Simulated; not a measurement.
**How the smearing shapes the phonons of Ag-Ti stack of (100) layers**

Does Ag-Ti stack of (100) layers have a Kohn anomaly or a soft branch that a wide smearing hides? The first relaxation steps of the session are not shown, so no cell shown is the starting entry, unless a step says so.

Main program and level: unnamed code; DFT PBEsol, scalar-relativistic, plane waves, PAW.

## (1) The cell after earlier relaxation steps

The cell holds 2 atoms: 1 Ag and 1 Ti. Its edges and angles: a = 2.676 Å, b = 2.676 Å, c = 27.933 Å, α = 90.0°, β = 90.0°, γ = 90.0°. Vacuum lies along c.

## (2) Tight relaxation

Phonons are second derivatives about the minimum, so the remaining forces must be small: the thresholds are tightened. Earlier relaxation steps are not shown.

The input, input.yaml:

```yaml
crystal:
  lattice:
    - [2.6755903422, 0.0, 0.0]
    - [0.0, 2.6755903422, 0.0]
    - [0.0, 0.0, 27.9332573082]
  atoms:
    - { symbol: Ag, position: [0.0, 0.0, 0.1957542527] }
    - { symbol: Ti, position: [0.5, 0.5, 0.2720261374] }
  periodic: [true, true, false]
kpoints:
  mp_grid: { grid: [12, 12, 1] }
hamiltonian:
  xc: pbesol
scf:
  occupations: { method: methfessel_paxton, width: 0.2 }
output:
  forces: true
  stress: true
  eigenvalues: true
  write_density: true
  write_potential: true
  elf: true
  volumetric_format: npy
relax:
  adjacent_minimum: "off"
  f_tol: 0.001
  max_steps: 60
  cell: { stress_2d_tol: 0.002 }
```

Launch:

```sh
> dft run input.yaml --threads 4 --pin off --max-ram 8192MiB --backend cpu --events-out ev --progress --plain --runs-dir out
```

Numbers of over 12 decimals in the logs are rounded to 6 here.

The program printed:

```text
[the first part of the log is left out]
  E_xc         = -279.557414
  E_vxc        = -354.759384  (∫ρ·V_xc dr)
  E_paw        = -4857.385236  (= ΣΔE_a)
  E_vpaw       = -582.467102  (= ΣTr[D̂ρ^β])
  E_aug_tail   = 0.000414  (compensation charges beyond the density's cutoff)
  E_ewald      = 30794.568759
  E_core_change = 0.462123  (= ΣΔE_core)
  E_smearing   = 0.002310  (= −TS)
  E_closure    = 0.000000  (closes the sum)
  Σ components = -9994.402411   (vs F -9994.402411, Δ=0.00e0)
--- Forces (eV/Å), atoms counted from 1 ---
  atom   1  Ag     0.00000000     0.00000000     0.00001201
  atom   2  Ti    -0.00000000    -0.00000000    -0.00001211
  max |Σ_I F_I| component: 9.82e-8 eV/Å
--- 2D stress c σ (N/m, compression-positive) ---
       -0.000709       0.000000       0.000000
        0.000000      -0.000709      -0.000000
        0.000000      -0.000000      -0.000000
  P = ½ c Tr σ = -0.0007 N/m
--- Band table (eV; the first three rows and the last of 28) ---
  k-point 0: bands = ["-96.4497", "-60.7650", "-59.9594", "-59.8336", "-59.8336", "-37.2959", "-36.6547", "-36.6547", "-11.0548", "-10.6687", "-9.7755", "-8.1572", "-8.1572", "-7.4371", "-6.6612", "-5.1877", "-4.2032", "-3.6388", "-1.6460", "-1.6460"]
  k-point 1: bands = ["-96.4486", "-60.7580", "-59.9583", "-59.8470", "-59.8325", "-37.2900", "-36.7062", "-36.6502", "-10.9096", "-10.5641", "-9.6969", "-8.3195", "-8.1461", "-7.5176", "-6.5117", "-5.0758", "-4.1378", "-3.5973", "-1.6264", "-1.5932"]
  k-point 2: bands = ["-96.4455", "-60.7388", "-59.9556", "-59.8837", "-59.8295", "-37.2737", "-36.8455", "-36.6382", "-10.6847", "-10.0875", "-9.5081", "-8.6470", "-8.1163", "-7.7303", "-6.1318", "-4.7718", "-4.0573", "-3.4282", "-1.5744", "-1.3231"]
  k-point 27: bands = ["-96.4167", "-60.5579", "-60.0134", "-60.0134", "-59.9264", "-37.2882", "-37.2882", "-37.1243", "-10.6958", "-9.6612", "-9.6612", "-8.6399", "-6.5641", "-5.8103", "-3.9604", "-3.9604", "-1.9822", "0.5025", "0.6263", "0.6263"]
--- Relaxed structure (4 steps of the walk, 4 accepted, 1 SCFs on fresh bases) ---
  F+E_penalty+E_count = -9994.40241141 eV   max|allowed force component| = 1.206e-5 eV/Å   (the final SCF, on the basis selected at the relaxed cell)
  cell:  # Å, volume = 201.0439 Å³
    - [2.682778, 0, 0]
    - [0, 2.682778, 0]
    - [0, 0, 27.9332573082]
  atoms:
    - { symbol: Ag, position: [4.690031596455391e-19, 0, 0.195985] }
    - { symbol: Ti, position: [0.5, 0.5, 0.271795] }
```

Elapsed: 16 s, on 4 threads of Arm Neoverse V2, shared host; peak memory 0.52 GiB.

The steps of the relaxation:

| step | energy less that of the first step (eV) | largest force component (eV/Å) | volume (Å³) |
| --- | --- | --- | --- |
| 1 | 0.0000 | 0.0287 | 199.97 |
| 2 | -0.0004 | 0.0158 | 200.69 |
| 3 | -0.0004 | 0.0044 | 201.13 |
| 4 | -0.0004 | 0.0000 | 201.04 |
| 5 | -0.0005 | 0.0000 | 201.04 |

The log counts 1 steps on a newly chosen plane-wave basis, not all of them marked here; energy and pressure can jump at such steps.

| cell as run | before | after | change |
| --- | --- | --- | --- |
| a (Å) | 2.676 | 2.683 | +0.3 % |
| b (Å) | 2.676 | 2.683 | +0.3 % |

The relaxed structure:

```
Ag Ti
1.0
     2.68278    0.00000    0.00000
     0.00000    2.68278    0.00000
     0.00000    0.00000   27.93326
Ag Ti
1 1
Direct
  0.00000 0.00000 0.19599
  0.50000 0.50000 0.27179
```

Numbers from this step:

```
metallic on mesh  : yes
gap on the k-mesh : 0 eV
```

Valence density in the ca plane at fractional y = 0.000, with atoms of Ag within 0.2 Å of it. It is the smooth field of the valence electrons, not physical close to the nuclei.

Ten steps, logarithmic in the rise over the least value, from '0' (0 e/Å³) to '9' (19 e/Å³), each cell a mean:
```
00000000000026898521111100000000000000000000
00000000000014676321111100000000000000000000
00000000000012343211111100000000000000000000
00000000000001222111111100000000000000000000
00000000000001222111111100000000000000000000
00000000000013565311111100000000000000000000
00000000000025887421111100000000000000000000
00000000000036998521111100000000000000000000
```
Columns run along c (16.0 Å, from fractional 0.00 to 0.57 of the cell), rows up along a (2.7 Å). Atoms in or near the plane, at fractional coordinates: Ag at (0.20, 0.00).

ELF in the ca plane at fractional y = 0.000, with atoms of Ag within 0.2 Å of it. It is the smooth field of the valence electrons, not physical close to the nuclei.

Values, 5 rows by 16 columns, each cell a mean:
```
0.00 0.00 0.01 0.06 0.26 0.63 0.34 0.41 0.70 0.57 0.13 0.01 0.00 0.00 0.00 0.00
0.00 0.00 0.01 0.06 0.18 0.31 0.28 0.29 0.47 0.39 0.08 0.01 0.00 0.00 0.00 0.00
0.00 0.00 0.01 0.05 0.17 0.21 0.28 0.27 0.40 0.32 0.07 0.01 0.00 0.00 0.00 0.00
0.00 0.00 0.01 0.06 0.20 0.43 0.29 0.32 0.55 0.45 0.10 0.01 0.00 0.00 0.00 0.00
0.00 0.00 0.01 0.06 0.28 0.72 0.37 0.45 0.76 0.61 0.14 0.01 0.00 0.00 0.00 0.00
```
Columns run along c (16.0 Å, from fractional 0.00 to 0.57 of the cell), rows up along a (2.7 Å). Atoms in or near the plane, at fractional coordinates: Ag at (0.20, 0.00).

Electrostatic potential energy in the ca plane at fractional y = 0.000, with atoms of Ag within 0.2 Å of it. With pseudopotentials it is smooth inside the atoms' cores, unlike the true potential.

Ten even steps from '0' (-35 eV) to '9' (0 eV), each cell a mean:
```
99999999999961000379999999999999999999999999
99999999999984101588889999999999999999999999
99999999999987546888888999999999999999999999
99999999999998888888778899999999999999999999
99999999999998767888888899999999999999999999
99999999999985213688888999999999999999999999
99999999999972000489999999999999999999999999
99999999999861000279999999999999999999999999
```
Columns run along c (16.0 Å, from fractional 0.00 to 0.57 of the cell; values clipped at the 3rd and 97th percentile), rows up along a (2.7 Å). Atoms in or near the plane, at fractional coordinates: Ag at (0.20, 0.00).

The relaxation ends with a largest force component of 1.2e-5 eV/Å.

## (3) Wavevectors along a line: Fermi–Dirac smearing of 0.1 eV

The smearing blurs the Fermi surface that screens the phonons; a Fermi–Dirac width is an electronic temperature.

The input, input.yaml:

```yaml
crystal:
  lattice:
    - [2.6827777231, 0.0, 0.0]
    - [0.0, 2.6827777231, 0.0]
    - [0.0, 0.0, 27.9332573082]
  atoms:
    - { symbol: Ag, position: [0.0, 0.0, 0.1959854728] }
    - { symbol: Ti, position: [0.5, 0.5, 0.2717949173] }
  periodic: [true, true, false]
kpoints:
  mp_grid: { grid: [20, 20, 1] }
hamiltonian:
  xc: pbesol
scf:
  occupations: { method: fermi_dirac, width: 0.1 }
output:
  eigenvalues: true
phonons:
  method: dfpt
  qpoints: [[0, 0, 0], [0.0, 0.25, 0.0], [0.0, 0.5, 0.0]]
```

The program printed:

```text
[...]
Crystal: 2 atoms, lattice volume = 201.044 Å³
Basis set: ecut = 420 eV, 3985 PW (Γ), exchange–correlation on 36×36×384 points (8 copies of the dense FFT grid, shifted against one another)
Bands: 20, of which v1, the nominal top of the filled ones, is band 16 counted from 1 (15 counted from 0)
Symmetry: 8 space group operations
k-points: 66 of 400
[...]
SCF iter   1: F=—  HF=-9994.482783 eV  |F-HF|=—  |Δ(HF+E_count)|=         —  Δρ=5.65e-3  dr2=5.96e-1  ethr=1.77e-3  ⟨swp⟩=11.3  Hψ=9706  notcnv=0
[...]
SCF iter  14: F=-9994.446320 eV  HF=-9994.446320 eV  |F-HF|=1.91e-10  |Δ(HF+E_count)|=  4.11e-10  Δρ=2.24e-8  dr2=7.95e-13  ethr=1.00e-12  ⟨swp⟩=7.9  Hψ=6788  notcnv=0
SCF 1 converged in 14 iterations: F = -9994.446320 eV  dr2 = 7.95e-13
[...]
NSCF: frozen V_eff on 66 k-points
WARN: eigensolver did not converge (k=60): 1 band(s) unlocked after 2 eigensolves, warm-restarted (20 sweeps on the last) at ethr=1.35e-12 eV (storage-precision floor; scheduled 1.00e-12 eV) (lowest unlocked band 19, counted from 0; max residual 5.49e-6 eV among the unlocked bands, 5.49e-6 eV over every band; other slots of this pass that fall short are told together in one closing line; warning suppressed until the next SCF loop or pass starts)
[...]
DFPT response loops at q = (0, 0, 0) (fractional): preconditioner auto → none (partly filled bands, converged f_vac=0.767); β = 0.50; Broyden in place of MSR1
[...]
SCF converged after 14 iterations
Free energy (F): -9994.446320 eV
[...]
Internal energy: -9994.352130 eV  (E = F + TS)
E sigma→0 (E₀):  -9994.399225 eV
Entropy (-TS):   -0.094189 eV (-47.095 meV/atom)
Fermi energy:    -4.166652 eV
[...]
--- Band table (eV; the first three rows and the last of 66) ---
  k-point 0: bands = [... 12 lower, -8.2274, -7.5138, -6.7245, -5.2639, -4.2556, -3.6948, -1.7074, -1.7074]
  k-point 1: bands = [... 12 lower, -8.2233, -7.5434, -6.6691, -5.2226, -4.2298, -3.6807, -1.7002, -1.6905]
  k-point 2: bands = [... 12 lower, -8.2116, -7.6282, -6.5146, -5.1047, -4.1672, -3.6363, -1.6795, -1.6202]
  k-point 65: bands = [... 12 lower, -6.6401, -5.8850, -4.0243, -4.0243, -2.0415, 0.4283, 0.5559, 0.5559]
--- Phonons (Γ-DFPT): 4 representative perturbations + reference (Σ response iterations 22) ---
  ASR residual: 1.146e-3 → 0.000e0 eV/Å²; symmetrization residual: 3.859e-5 eV/Å²
  ASR residual per site (eV/Å²): 4.71e-5 1.15e-3
  Γ frequencies (cm⁻¹): 0.00 0.00 0.00 112.77 112.77 185.14
  non-analytic LO–TO correction: not included (Born effective charges unavailable; polar crystals: no LO–TO splitting at Γ)
--- Phonons (arbitrary-q DFPT): 3 explicit q-points ---
  q = [0, 0, 0] (of the zone-centre solve; hermiticity 1.85e-5, symmetrization 9.20e-12): -0.00 -0.00 0.00 112.77 112.77 185.14
  q = [0, 0.25, 0] (6 solved perturbations on 220 of 400 k-point pairs; hermiticity 3.29e-6, symmetrization 3.78e-9): -39.78 46.57 87.19 113.07 152.16 190.60
[...]
sum rule: each row above includes the acoustic sum rule's correction from the zone centre's row sums; it moved no ω² by more than (2.55 cm⁻¹)²
```

Run time: 3.7 min. Hardware: 4 threads; peak memory 2 GiB.

Each wavevector solved by linear response. The frequency by |q| along the line:

| \|q\| along the line (Å⁻¹) | mode 1 (cm⁻¹) | mode 2 (cm⁻¹) | mode 3 (cm⁻¹) | mode 4 (cm⁻¹) | mode 5 (cm⁻¹) | mode 6 (cm⁻¹) |
| --- | --- | --- | --- | --- | --- | --- |
| 0.000 | 0 | 0 | 0 | 113 | 113 | 185 |
| 0.586 | -39.8 | 46.6 | 87.2 | 113 | 152 | 191 |
| 1.171 | -15.4 | 31.6 | 90.0 | 138 | 210 | 229 |

## (4) Phonons along a line: Fermi–Dirac smearing of 0.25 eV

The smearing blurs the Fermi surface that screens the phonons; a Fermi–Dirac width is an electronic temperature.

Changes to input.yaml since step 3:

```diff
@@ -14,3 +14,3 @@
 scf:
-  occupations: { method: fermi_dirac, width: 0.1 }
+  occupations: { method: fermi_dirac, width: 0.25 }
 output:
```

Wider smearing eases the sum over k-points of a metal but moves the result away from its zero-temperature value.

The program printed:

```text
band count auto-derived: 22 (N_el = 31.0; filled up to band 16; 20 by the electrons, moments and atoms)
[...]
Crystal: 2 atoms, lattice volume = 201.044 Å³
Basis set: ecut = 420 eV, 3985 PW (Γ), exchange–correlation on 36×36×384 points (8 copies of the dense FFT grid, shifted against one another)
Bands: 22, of which v1, the nominal top of the filled ones, is band 16 counted from 1 (15 counted from 0)
Symmetry: 8 space group operations
k-points: 66 of 400
[...]
SCF iter   1: F=—  HF=-9994.706787 eV  |F-HF|=—  |Δ(HF+E_count)|=         —  Δρ=5.43e-3  dr2=4.10e-1  ethr=1.77e-3  ⟨swp⟩=11.2  Hψ=10566  notcnv=0
[...]
SCF iter  13: F=-9994.681360 eV  HF=-9994.681360 eV  |F-HF|=1.95e-10  |Δ(HF+E_count)|=  1.04e-10  Δρ=3.73e-8  dr2=1.44e-12  ethr=1.00e-12  ⟨swp⟩=14.0  Hψ=10209  notcnv=0
SCF 1 converged in 13 iterations: F = -9994.681360 eV  dr2 = 1.44e-12
[...]
WARN: eigensolver did not converge in 30 slots of this pass, the one above among them; of largest residual over every band (k=65): 1 band(s) unlocked (lowest unlocked band 21, counted from 0; max residual 4.11e-4 eV among the unlocked bands, 4.11e-4 eV over every band); of lowest unlocked band (k=0): band 21
[...]
SCF converged after 13 iterations
Free energy (F): -9994.681360 eV
[...]
Internal energy: -9994.143000 eV  (E = F + TS)
E sigma→0 (E₀):  -9994.412180 eV
Entropy (-TS):   -0.538360 eV (-269.180 meV/atom)
Fermi energy:    -4.296640 eV
[...]
--- Band table (eV; the first three rows and the last of 66) ---
  k-point 0: bands = [... 12 lower, -8.2873, -7.5811, -6.8065, -5.3809, -4.3684, -3.7518, -1.8058 (-1.8058°), -1.8058 (-1.8058°), ... 2 higher]
  k-point 1: bands = [... 12 lower, -8.2832, -7.6107, -6.7524, -5.3395, -4.3433, -3.7375, -1.7986 (-1.7986°), -1.7874 (-1.7874°), ... 2 higher]
  k-point 2: bands = [... 12 lower, -8.2715, -7.6954, -6.6017, -5.2213, -4.2812, -3.6943, -1.7780 (-1.7780°), -1.7128 (-1.7128°), ... 2 higher]
  k-point 65: bands = [... 12 lower, -6.7084, -5.9908, -4.1192, -4.1192, -2.1383, 0.3152, 0.4727, 0.4727, ... 2 higher]
  ° read free of the cell's end (the report's vacuum.weakly_bound_levels)
[...]
ASR residual: 6.239e-3 → 0.000e0 eV/Å²; symmetrization residual: 1.037e-5 eV/Å²
  ASR residual per site (eV/Å²): 2.80e-4 6.24e-3
  Γ frequencies (cm⁻¹): 0.00 0.00 0.00 112.11 112.11 183.25
[...]
--- Phonons (arbitrary-q DFPT): 3 explicit q-points ---
[...]
```

Run time: 3.7 min. Hardware: 4 threads; peak memory 2.2 GiB.

Each wavevector solved by linear response. Frequency against |q| along the line:

| \|q\| along the line (Å⁻¹) | mode 1 (cm⁻¹) | mode 2 (cm⁻¹) | mode 3 (cm⁻¹) | mode 4 (cm⁻¹) | mode 5 (cm⁻¹) | mode 6 (cm⁻¹) |
| --- | --- | --- | --- | --- | --- | --- |
| 0.000 | 0 | 0 | 0 | 112 | 112 | 183 |
| 0.586 | -38.3 | 49.2 | 85.0 | 120 | 159 | 191 |
| 1.171 | -29.3 | 33.7 | 89.3 | 141 | 212 | 231 |

Against step 3 (now smearing width 0.25 eV), the free energy moves by -117.5 meV an atom.

(Continued in part 2 of 2.)

[Logs are printed without paths, hosts, clocks, repeated set-up lines and the standing remarks that a program may print on its own settings, such as how far it seeks lower states.]

[Hosts, paths, dates, database ids (printed as entryN), source tags and the programs' standing remarks are cut or masked in the printed files.]
